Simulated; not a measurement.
## Stack of 1T-CdI2 under bismuthene, unshifted in a perpendicular field: atoms held, field 0

Plane-wave DFT, r2SCAN-D4, built-in PAW.

A sawtooth potential applies the field, turning back in the middle of the vacuum. With the dipole correction the typed value is the field outside the slab. The induced dipole is small, so the SCF threshold is tight.

Contents of input.yaml:

```yaml
crystal:
  lattice:
    - [4.2823520048, 0.0, 0.0]
    - [-2.1411760024, 3.7086256241, 0.0]
    - [0.0, 0.0, 26.5763260037]
  atoms:
    - { symbol: I, position: [0.6666666667, 0.3333333333, 0.3386472607] }
    - { symbol: Cd, position: [0.0, 0.0, 0.4030233336] }
    - { symbol: I, position: [0.3333333333, 0.6666666667, 0.4676337122] }
    - { symbol: Bi, position: [0.6666666667, 0.3333333333, 0.5967012423] }
    - { symbol: Bi, position: [0.3333333333, 0.6666666667, 0.6613527393] }
kpoints:
  mp_grid: { grid: [12, 12, 1] }
  band_path:
    path: [[0, 0, 0], [0.5, 0, 0], [0.33333333, 0.33333333, 0], [0, 0, 0]]
    npoints: 16
hamiltonian:
  xc: r2scan
  dispersion: d4
scf:
  occupations: { method: fermi_dirac, width: 0.05 }
  convergence: { dr2_threshold: 1.0e-10 }
efield:
  axis: 3
  dipole_correction: true
  ramp_position: 0.97
  ramp_width: 0.06
  amplitude: 0
output:
  dos: { projected: true, e_range: [-6, 5] }
  bader: true
  write_potential: true
  write_density: true
  volumetric_format: npy
  elf: true
```

Launch:

```
> dft run input.yaml --threads 4 --pin off --max-ram 12288MiB --backend cpu --events-out ev --progress --plain --runs-dir out
```

**Question.** What does this run give for the electron's electrostatic potential energy less the Fermi level against z?

The 84 valence electrons fill 42 bands exactly, which allows a gap.

ELF in the ca plane at fractional y = 0.333, with atoms of I and Bi within 0.2 Å of it. It is the smooth field of the valence electrons, not physical close to the nuclei.

Electrostatic potential energy in the ca plane at fractional y = 0.333, with atoms of I and Bi within 0.2 Å of it. With pseudopotentials it is smooth inside the atoms' cores, unlike the true potential.

Numbers from this step:

- dipole along the normal: -0.006276 e·Å
- gap along the path: 0.4478 eV
- smallest direct gap along the path: 0.7482 eV
- step between the vacuum levels: 0.07151 eV
- ionisation energy, upper face: 4.321 eV
- electron affinity, upper face: 3.873 eV
- ionisation energy, lower face: 4.250 eV
- gap, the smaller of path and mesh: 0.4478 eV

Running mean over a fixed 2.5 Å (it still follows the layers) of the planar mean; the ramp of the sawtooth is left out. Electron's electrostatic potential energy less the Fermi level against z:

| z (Å) | electron's electrostatic potential energy less the Fermi level (eV) |
| --- | --- |
| 3.5 | 4.04 |
| 4.0 | 4.04 |
| 4.5 | 4.04 |
| 5.0 | 4.04 |
| 5.5 | 4.03 |
| 6.0 | 4.00 |
| 6.5 | 3.87 |
| 7.0 | 3.30 |
| 7.5 | 2.13 |
| 8.0 | 0.908 |
| 8.5 | -0.517 |
| 9.0 | -1.90 |
| 9.5 | -3.05 |
| 10.0 | -3.55 |
| 10.5 | -3.81 |
| 11.0 | -3.78 |
| 11.5 | -3.50 |
| 12.0 | -2.92 |
| 12.5 | -1.72 |
| 13.0 | -0.393 |
| 13.5 | 0.755 |
| 14.0 | 1.02 |
| 14.5 | -0.265 |
| 15.0 | -2.66 |
| 15.5 | -4.44 |
| 16.0 | -6.30 |
| 16.5 | -8.34 |
| 17.0 | -8.15 |
| 17.5 | -6.00 |
| 18.0 | -4.20 |
| 18.5 | -2.18 |
| 19.0 | 0.744 |
| 19.5 | 2.98 |
| 20.0 | 3.80 |
| 20.5 | 4.03 |
| 21.0 | 4.09 |
| 21.5 | 4.11 |
| 22.0 | 4.11 |
| 22.5 | 4.11 |
| 23.0 | 4.11 |
| 23.5 | 4.11 |

The density of states has structure finer than the step of the table below, so its rows give means over 0.25 eV, whole bins alone (the curve runs from -6 to 2.22 eV). Peaks (eV: height): -5.830: 7.26, -4.240: 15.7, -3.520: 19.7, -3.380: 9.89, -3.050: 9.69, -2.880: 8.41, 0.780: 6.65.

Density of states against energy, zero at the Fermi level of the run, which the smearing sets inside the gap; means over each step:

energy (eV), density of states (states/eV a cell) and a bar:
```
    -5.75        1.7 ######
    -5.50        0.7 ###
    -5.25        2.4 #########
    -5.00        2.0 #######
    -4.75        1.8 ######
    -4.50        2.6 #########
    -4.25        5.2 ##################
    -4.00        3.6 #############
    -3.75        2.5 #########
    -3.50        8.5 ##############################
    -3.25        6.2 ######################
    -3.00        7.2 ##########################
    -2.75        4.3 ###############
    -2.50        2.8 ##########
    -2.25        1.6 ######
    -2.00        2.9 ##########
    -1.75        2.8 ##########
    -1.50        2.1 #######
    -1.25        1.9 #######
    -1.00        2.2 ########
    -0.75        1.0 ####
    -0.50        0.4 #
    -0.25        0.2 #
     0.00        0.0 
     0.25        0.4 #
     0.50        1.3 ####
     0.75        3.0 ##########
     1.00        2.6 #########
     1.25        2.2 ########
     1.50        2.8 ##########
     1.75        3.6 #############
     2.00        0.1
```

Projected DOS per atom over height of the atomic layer and energy from the Fermi level. Layers: I Cd I Bi Bi from below.

Ten even steps from '0' (0.00 states/eV) to '9' (2.81 states/eV), each cell a mean:
```
00000
00054
01022
14100
13000
00000
00000
00000
00033
00033
00044
00044
00033
70612
90922
80533
50500
60700
20300
30300
10200
21200
```
Columns: height of the atomic layer (Å) from 9 to 17.6 (not evenly spaced); rows upwards: energy from the Fermi level (eV) from -5.96 to 2.23.

Electronic bands along the path, in eV, zero at the Fermi level of the run, which the smearing sets inside the gap:

| point | band 39 | band 40 | band 41 | band 42 | band 43 | band 44 | band 45 | band 46 |
| --- | --- | --- | --- | --- | --- | --- | --- | --- |
| Γ | -2.68 | -0.96 | -0.21 | -0.21 | 0.54 | 1.31 | 2.50 | 2.56 |
| halfway | -2.75 | -2.64 | -1.15 | -1.10 | 0.99 | 1.09 | 2.95 | 3.18 |
| M | -3.05 | -2.88 | -2.03 | -1.76 | 0.24 | 1.44 | 2.19 | 3.23 |
| halfway | -3.19 | -3.11 | -2.37 | -2.02 | 0.67 | 1.79 | 2.49 | 2.95 |
| K | -3.36 | -3.29 | -2.30 | -2.25 | 0.75 | 1.45 | 2.95 | 3.14 |
| halfway | -3.12 | -2.60 | -2.10 | -1.04 | 1.13 | 1.90 | 2.35 | 3.20 |
| Γ | -2.68 | -0.96 | -0.21 | -0.21 | 0.54 | 1.31 | 2.50 | 2.56 |

Valence density in the ca plane at fractional y = 0.333, with atoms of I and Bi within 0.2 Å of it.

Ten steps, logarithmic in the rise over the least value, from '0' (0 e/Å³) to '9' (17 e/Å³), each cell a mean:
```
00000112222110001110000011222211100000000000
00000134543210000000000123554321000000000000
00001247984210000000000135777421000000000000
00001358995310000000000136787521000000000000
00001247874210000000000125776421000000000000
00000134443210000000000013454311000000000000
00000012222110001110000001222111100000000000
00000001111111111111000000011111110000000000
00000000000111112221100000001112211000000000
00000000000111112221100000001111211000000000
00000001111111111111000000111111110000000000
```
Columns run along c (16.0 Å, from fractional 0.23 to 0.83 of the cell), rows up along a (4.3 Å). Atoms in or near the plane, at fractional coordinates: I at (0.34, 0.67), Bi at (0.60, 0.67).

Values, 6 rows by 16 columns, each cell a mean:
```
0.00 0.00 0.00 0.00 0.06 0.47 0.74 0.66 0.47 0.11 0.34 0.22 0.23 0.51 0.41 0.42
0.00 0.00 0.00 0.00 0.12 0.65 0.63 0.34 0.61 0.08 0.03 0.02 0.43 0.37 0.23 0.32
0.00 0.00 0.00 0.00 0.11 0.62 0.66 0.41 0.60 0.07 0.06 0.04 0.40 0.42 0.27 0.34
0.00 0.00 0.00 0.00 0.04 0.37 0.70 0.68 0.36 0.14 0.48 0.35 0.16 0.48 0.42 0.44
0.00 0.00 0.00 0.00 0.00 0.03 0.15 0.21 0.12 0.22 0.71 0.66 0.09 0.13 0.31 0.40
0.00 0.00 0.00 0.00 0.00 0.08 0.30 0.36 0.14 0.21 0.69 0.62 0.08 0.22 0.36 0.41
```
Columns run along c (16.0 Å, from fractional 0.07 to 0.67 of the cell), rows up along a (4.3 Å). Atoms in or near the plane, at fractional coordinates: I at (0.34, 0.67), Bi at (0.60, 0.67).

Ten even steps from '0' (-33 eV) to '9' (5 eV), each cell a mean:
```
99999987678899999999999998767889999999999999
99999853335899999999999985101589999999999999
99999736973689999999999861000168999999999999
99999648994689999999999850000168999999999999
99999746863689999999999861000278999999999999
99999864345899999999999985212689999999999999
99999987778899999999999998777889999999999999
99999999999888888889999999999988889999999999
99999999999888888788999999999987789999999999
99999999999888888888999999999987789999999999
99999999999888888889999999999988889999999999
```
Columns run along c (16.0 Å, from fractional 0.23 to 0.83 of the cell; values clipped at the 3rd and 97th percentile), rows up along a (4.3 Å). Atoms in or near the plane, at fractional coordinates: I at (0.34, 0.67), Bi at (0.60, 0.67).

Wall times in the study that this comes from, which may hold more runs than are used here (r2SCAN-D4, CdBi2I2, 5 atoms, k-mesh 12×12×1, cutoff 500 eV), all on 4 threads of Intel Xeon Platinum 8488C (Sapphire Rapids), shared host:

| run | runs | wall time |
| --- | --- | --- |
| cell relaxation | 1 | 4.4 min |
| SCF, bands and DOS | 2 | 39 s each |
| SCF and bands | 4 | 30 to 37 s each |
| relaxation of atoms | 2 | 64 to 72 s each |

[Logs are printed without paths, hosts, clocks, repeated set-up lines and the standing remarks that a program may print on its own settings, such as how far it seeks lower states.]

[Hosts, paths, dates, database ids (printed as entryN), source tags and the programs' standing remarks are cut or masked in the printed files.]

[Maps of the electrostatic potential energy from the program leave out the sawtooth potential of an applied field or a dipole correction, so their vacuum need not be flat; planar profiles and work functions include it.]
